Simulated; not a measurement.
# Calculated records

```xyz
16
Lattice="-4.049 4.049 4.049 4.049 -4.049 4.049 4.049 4.049 -4.049" Properties=species:S:1:pos:R:3 pbc="T T T" subject="Core levels in a random alloy: TiAl7 (Ti on 12 % of the Al sites, one arrangement)" method="DFT, PBE, plane-wave PAW, default files, scalar-relativistic" program="unnamed code" settings_of_one_run="cutoff 420 eV, 6×6×6 k-mesh, Fermi-Dirac occupations, smearing width 0.08 eV, photon energies (21.2, 40.8, 150, 1486.7, 8047.8) eV, gaussian fwhm 0.45 eV, lorentzian fwhm at zero 0.05 eV, lorentzian slope 0.05 eV per eV, sample temperature 20 K, light linear, analyser angle 30 deg from the beam (unpolarised) or the polarisation (linear), emission gaussian fwhm 0.8 eV, DOS method Gaussian, spectral half width 0.05 eV, supercell matrix ([3, -1, -1], [-1, 3, -1], [-1, -1, 3]), paw, PAW set soft 2" cost="3 runs, 2.8 min in all on 4 threads of Arm Neoverse V1, shared host (the runs of this entry)" notes="In doubt: the core-hole state may not be the lowest (in some of the runs), which bears on core levels." spread_of_the_ti_level_over_the_listed_sites="0.00 eV" spread_of_the_al_level_over_the_listed_sites="0.13 eV" strongest_listed_peak_within_13_ev_of_the_zero_at_1486p7_ev="1.6 eV binding, mostly Al 3s" strongest_listed_peak_within_13_ev_of_the_zero_at_21p2_ev="0.6 eV binding, mostly Ti 3d" ti_3d_centre_of_the_filled_part="-1.70 eV (3.1 states an atom)"
Al    4.039    2.014   -2.012
Ti    4.034    0.015    0.000
Al    4.071   -2.003    2.024
Al    2.003    4.027   -2.024
Al    0.014    0.005    0.000
Ti    2.039    2.010    0.000
Al    2.035    0.010    2.012
Al    4.039    2.014    2.012
Al    2.011   -2.030    4.049
Al    0.034    4.015    0.000
Al    0.022    2.046    2.024
Al    2.003    4.027    2.024
Al   -0.005   -0.014    4.049
Al    1.990    2.059    4.049
Al   -2.014    4.059    2.037
Al   -2.019    2.038    4.049
```

[Logs are printed without paths, hosts, clocks, repeated set-up lines and the standing remarks that a program may print on its own settings, such as how far it seeks lower states.]

[Hosts, paths, dates, database ids (printed as entryN), source tags and the programs' standing remarks are cut or masked in the printed files.]

[Maps of the electrostatic potential energy from the program leave out the sawtooth potential of an applied field or a dipole correction, so their vacuum need not be flat; work functions include it.]
